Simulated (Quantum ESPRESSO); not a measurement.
# Band extrema and thermoelectric coefficients of InGa3As4 (ordered alloy, x = 0.75, cubic ordering, run in its primitive cell, cell built by hand), part 4 of 6

How do electrons and holes move in InGa3As4 (ordered alloy, x = 0.75, cubic ordering, run in its primitive cell, cell built by hand)? Find the band edges, their curvature and the transport coefficients against doping.

Quantum ESPRESSO 7.5; DFT PBEsol, scalar-relativistic, plane waves, GBRV ultrasoft pseudopotentials.

So far, gap on the ground-state mesh (eV): step 2 (a first look on a coarse mesh) 0.150; step 3 (relaxing the structure) 0.101. The relaxed cell has a = 5.762 Å (conventional setting).

The structure was built from a prototype and need not be the compound's stable phase.

### 5. Band mesh and path

Transport needs the bands over the whole zone. They are solved at fixed density on 10×10×10 points, with empty bands.

Contents of nscf.in:

```
&CONTROL
  verbosity = 'high'
  calculation = 'nscf'
  prefix      = 'x'
  outdir      = './tmp'
  pseudo_dir  = './pseudo'
/
&SYSTEM
  nbnd = 59
  ibrav       = 0
  nat         = 8
  ntyp        = 3
  ecutwfc     = 45.0
  ecutrho     = 270.0
  occupations = 'smearing'
  smearing    = 'gaussian'
  degauss     = 0.002
/
&ELECTRONS
  diago_full_acc = .true.
  diago_thr_init = 1.0d-9
  conv_thr         = 1.0d-12
  mixing_beta      = 0.7
  electron_maxstep = 100
/
ATOMIC_SPECIES
 Ga     69.7230  Ga.upf
 In    114.8180  In.upf
 As     74.9216  As.upf
CELL_PARAMETERS angstrom
     5.761648805    0.000000000    0.000000000
     0.000000000    5.761648805    0.000000000
     0.000000000    0.000000000    5.761648805
ATOMIC_POSITIONS crystal
 Ga     0.000000000   0.000000000   0.500000000
 Ga     0.000000000   0.500000000   0.000000000
 Ga     0.500000000   0.000000000   0.000000000
 In     0.500000000   0.500000000   0.500000000
 As     0.240563971   0.240563971   0.759436029
 As     0.240563971   0.759436029   0.240563971
 As     0.759436029   0.240563971   0.240563971
 As     0.759436029   0.759436029   0.759436029
K_POINTS automatic
 10 10 10 0 0 0
```

Started as:

```console
> OMP_NUM_THREADS=1 mpirun -n 8 pw.x -nk 8 -in nscf.in > nscf.out
```

What it wrote:

```text
[banner, memory and clock lines left out]
Program PWSCF v.7.5

     Atomic positions and unit cell read from directory:
     ./tmp/x.save/

     Message from routine setup:
     using ibrav=0 with symmetry is DISCOURAGED, use correct ibrav instead

     G-vector sticks info

     bravais-lattice index     =            0
     lattice parameter (alat)  =      10.8879  a.u.
     unit-cell volume          =    1290.7346 (a.u.)^3
     number of atoms/cell      =            8
     number of atomic types    =            3
     number of electrons       =        90.00
     number of Kohn-Sham states=           59
     kinetic-energy cutoff     =      45.0000  Ry
     charge density cutoff     =     270.0000  Ry
     Exchange-correlation= SLA  PW   PSX  PSC
                           (   1   4  10   8   0   0   0)

     celldm(1)=  10.887938  celldm(2)=   0.000000  celldm(3)=   0.000000
     celldm(4)=   0.000000  celldm(5)=   0.000000  celldm(6)=   0.000000

     crystal axes: (cart. coord. in units of alat)
               a(1) = (   1.000000   0.000000   0.000000 )
               a(2) = (   0.000000   1.000000   0.000000 )
               a(3) = (   0.000000   0.000000   1.000000 )

     reciprocal axes: (cart. coord. in units 2 pi/alat)
               b(1) = (  1.000000  0.000000  0.000000 )
               b(2) = (  0.000000  1.000000  0.000000 )
               b(3) = (  0.000000  0.000000  1.000000 )

     PseudoPot. # 1 for Ga read from file:
     ./pseudo/Ga.upf
     Pseudo is Ultrasoft + core correction, Zval = 19.0
     Using radial grid of  871 points,  6 beta functions with:
                l(1) =   0
                l(2) =   0
                l(3) =   1
                l(4) =   1
                l(5) =   2
                l(6) =   2
     Q(r) pseudized with  8 coefficients,  rinner =    1.250   1.250   1.250
                                                       1.250   1.250

     PseudoPot. # 2 for In read from file:
     ./pseudo/In.upf
     Pseudo is Ultrasoft + core correction, Zval = 13.0
     Using radial grid of  889 points,  6 beta functions with:
                l(1) =   0
                l(2) =   0
                l(3) =   1
                l(4) =   1
                l(5) =   2
                l(6) =   2
     Q(r) pseudized with  6 coefficients,  rinner =    1.400   1.400   1.400
                                                       1.400   1.400

     PseudoPot. # 3 for As read from file:
     ./pseudo/As.upf
     Pseudo is Ultrasoft + core correction, Zval =  5.0
     Using radial grid of  875 points,  6 beta functions with:
                l(1) =   0
                l(2) =   0
                l(3) =   1
                l(4) =   1
                l(5) =   2
                l(6) =   2
     Q(r) pseudized with  8 coefficients,  rinner =    1.300   1.300   1.300
                                                       1.300   1.300

     atomic species   valence    mass     pseudopotential
     Ga               19.00    69.72300     Ga( 1.00)
     In               13.00   114.81800     In( 1.00)
     As                5.00    74.92160     As( 1.00)

     24 Sym. Ops. (no inversion) found

   Cartesian axes

     site n.     atom                  positions (alat units)
         1        Ga     tau(   1) = (   0.0000000   0.0000000   0.5000000  )
         2        Ga     tau(   2) = (   0.0000000   0.5000000   0.0000000  )
         3        Ga     tau(   3) = (   0.5000000   0.0000000   0.0000000  )
         4        In     tau(   4) = (   0.5000000   0.5000000   0.5000000  )
         5        As     tau(   5) = (   0.2405640   0.2405640   0.7594360  )
         6        As     tau(   6) = (   0.2405640   0.7594360   0.2405640  )
         7        As     tau(   7) = (   0.7594360   0.2405640   0.2405640  )
         8        As     tau(   8) = (   0.7594360   0.7594360   0.7594360  )

   Crystallographic axes

     site n.     atom                  positions (cryst. coord.)
         1        Ga     tau(   1) = (  0.0000000  0.0000000  0.5000000  )
         2        Ga     tau(   2) = (  0.0000000  0.5000000  0.0000000  )
         3        Ga     tau(   3) = (  0.5000000  0.0000000  0.0000000  )
         4        In     tau(   4) = (  0.5000000  0.5000000  0.5000000  )
         5        As     tau(   5) = (  0.2405640  0.2405640  0.7594360  )
         6        As     tau(   6) = (  0.2405640  0.7594360  0.2405640  )
         7        As     tau(   7) = (  0.7594360  0.2405640  0.2405640  )
         8        As     tau(   8) = (  0.7594360  0.7594360  0.7594360  )

     number of k points=    56  Gaussian smearing, width (Ry)=  0.0020
                       cart. coord. in units 2pi/alat
        k(    1) = (   0.0000000   0.0000000   0.0000000), wk =   0.0020000
        k(    2) = (   0.0000000   0.0000000   0.1000000), wk =   0.0120000
        k(    3) = (   0.0000000   0.0000000   0.2000000), wk =   0.0120000
        k(    4) = (   0.0000000   0.0000000   0.3000000), wk =   0.0120000
        k(    5) = (   0.0000000   0.0000000   0.4000000), wk =   0.0120000
        k(    6) = (   0.0000000   0.0000000  -0.5000000), wk =   0.0060000
        [...]

                       cryst. coord.
        k(    1) = (   0.0000000   0.0000000   0.0000000), wk =   0.0020000
        k(    2) = (   0.0000000   0.0000000   0.1000000), wk =   0.0120000
        k(    3) = (   0.0000000   0.0000000   0.2000000), wk =   0.0120000
        k(    4) = (   0.0000000   0.0000000   0.3000000), wk =   0.0120000
        k(    5) = (   0.0000000   0.0000000   0.4000000), wk =   0.0120000
        k(    6) = (   0.0000000   0.0000000  -0.5000000), wk =   0.0060000
        [...]

     Dense  grid:    96969 G-vectors     FFT dimensions: (  60,  60,  60)

     Smooth grid:    52515 G-vectors     FFT dimensions: (  48,  48,  48)

     Dynamical RAM for                 wfc:       5.92 MB

     Dynamical RAM for     wfc (w. buffer):       5.92 MB

     Dynamical RAM for           str. fact:       4.44 MB

     Dynamical RAM for           local pot:       0.00 MB

     Dynamical RAM for          nlocal pot:      14.46 MB

     Dynamical RAM for                qrad:       3.96 MB

     Dynamical RAM for          rho,v,vnew:       9.38 MB

     Dynamical RAM for           G-vectors:       5.95 MB

     Dynamical RAM for          h,s,v(r/c):       0.64 MB

     Dynamical RAM for          <psi|beta>:       0.13 MB

     Dynamical RAM for                 psi:      11.85 MB

     Dynamical RAM for                hpsi:      11.85 MB

     Dynamical RAM for                spsi:      11.85 MB

     Dynamical RAM for      wfcinit/wfcrot:      11.93 MB

     Dynamical RAM for           addusdens:      36.44 MB

     The potential is recalculated from file :
     ./tmp/x.save/charge-density

     Starting wfcs are   61 randomized atomic wfcs

     Band Structure Calculation
     Davidson diagonalization with overlap

     Computing kpt #:     1  of     7 on this pool

     Computing kpt #:     2  of     7 on this pool

     Computing kpt #:     3  of     7 on this pool

     Computing kpt #:     4  of     7 on this pool

     Computing kpt #:     5  of     7 on this pool

     Computing kpt #:     6  of     7 on this pool

     Computing kpt #:     7  of     7 on this pool

     ethr =  1.00E-09,  avg # of iterations = 52.7

     End of band structure calculation

          k = 0.0000 0.0000 0.0000 (  6619 PWs)   bands (ev):

   -87.2202 -87.2202 -87.2202 -87.2201 -87.2201 -87.2201 -87.2078 -87.2078
   -87.2078  -7.9021  -7.9021  -7.9021  -7.8054  -7.8054  -7.8054  -7.7750
    -7.7750  -7.7750  -7.7645  -7.7610  -7.7610  -7.7376  -7.7340  -7.7340
    -7.3647  -7.3647  -7.3647  -7.2367  -7.2367  -5.5703  -3.1856  -3.1856
    -3.1856   0.1264   0.1264   0.8139   4.2791   4.2791   4.2791   4.4041
     4.4041   4.4041   6.9325   6.9325   6.9325   7.0338   8.3431   8.3431
     8.3431   8.4988   8.7108   8.7108  10.7067  10.7067  10.7067  14.3058
    16.6487  16.6487  16.6702

          k = 0.0000 0.0000 0.1000 (  6607 PWs)   bands (ev):

   -87.2202 -87.2202 -87.2202 -87.2201 -87.2201 -87.2200 -87.2078 -87.2078
   -87.2077  -7.9011  -7.9011  -7.9004  -7.8079  -7.8050  -7.8050  -7.7763
    -7.7763  -7.7752  -7.7636  -7.7608  -7.7603  -7.7380  -7.7346  -7.7340
    -7.3661  -7.3656  -7.3656  -7.2367  -7.2365  -5.5319  -3.2962  -3.1801
    -3.1801   0.1381   0.2355   0.8781   4.2016   4.2304   4.2304   4.2934
     4.4152   4.4152   6.1691   6.8237   6.8237   7.7626   8.3242   8.5172
     8.5172   8.6913   8.8700   8.8867  10.5580  10.8765  10.8765  14.5395
    15.9889  16.2290  16.2290

          k = 0.0000 0.0000 0.2000 (  6583 PWs)   bands (ev):

   -87.2201 -87.2201 -87.2201 -87.2200 -87.2200 -87.2200 -87.2077 -87.2077
   -87.2077  -7.8984  -7.8984  -7.8957  -7.8145  -7.8038  -7.8038  -7.7798
[...]
15.2034  15.2598  15.2598

          k = 0.0000 0.0000 0.3000 (  6587 PWs)   bands (ev):

[...]
9.7547   9.7547   9.8204  10.0662  10.1093  11.9478  11.9478  14.1085
    14.1085  14.2003  14.4342

     [... levels at further points cut ...]
          k =-0.5000-0.5000-0.5000 (  6704 PWs)   bands (ev):

   -87.2204 -87.2204 -87.2204 -87.2203 -87.2203 -87.2203 -87.2081 -87.2080
   -87.2080  -7.8829  -7.8713  -7.8713  -7.8713  -7.8022  -7.8022  -7.8022
    -7.7964  -7.7964  -7.7452  -7.7452  -7.7452  -7.7424  -7.7424  -7.7424
    -7.3842  -7.3842  -7.3842  -7.2317  -7.2317  -3.8785  -3.8785  -3.8785
    -3.8635   0.4249   0.4249   0.4249   0.7649   5.5751   5.5751   5.7459
     5.7459   5.7459   6.1004   6.1004   6.1004   7.6771   7.6771   7.6771
     8.2235  11.3008  11.3008  11.3008  11.6225  11.6225  11.6225  11.7800
    11.7800  14.0665  14.3900

     the Fermi energy is     6.9868 ev
     (compare with:     6.9868 eV, computed in scf)

     XML data file, pseudopotentials, collected wavefunctions
```

The job ended after 63 s (8 MPI ranks of Arm Neoverse V1, shared host; peak memory 0.13 GiB; 8.3 min of CPU time).

This step gave:

```
gap on the band mesh : 0.1012 eV
```

(Continued in part 5 of 6.)

[Launcher and loader lines and one remark on files are left out of these logs.]

[Logs are printed without paths, hosts, clocks, repeated set-up lines and the standing remarks that a program may print on its own settings, such as how far it seeks lower states.]

[Hosts, paths, dates, database ids (printed as entryN), source tags and the programs' standing remarks are cut or masked in the printed files.]
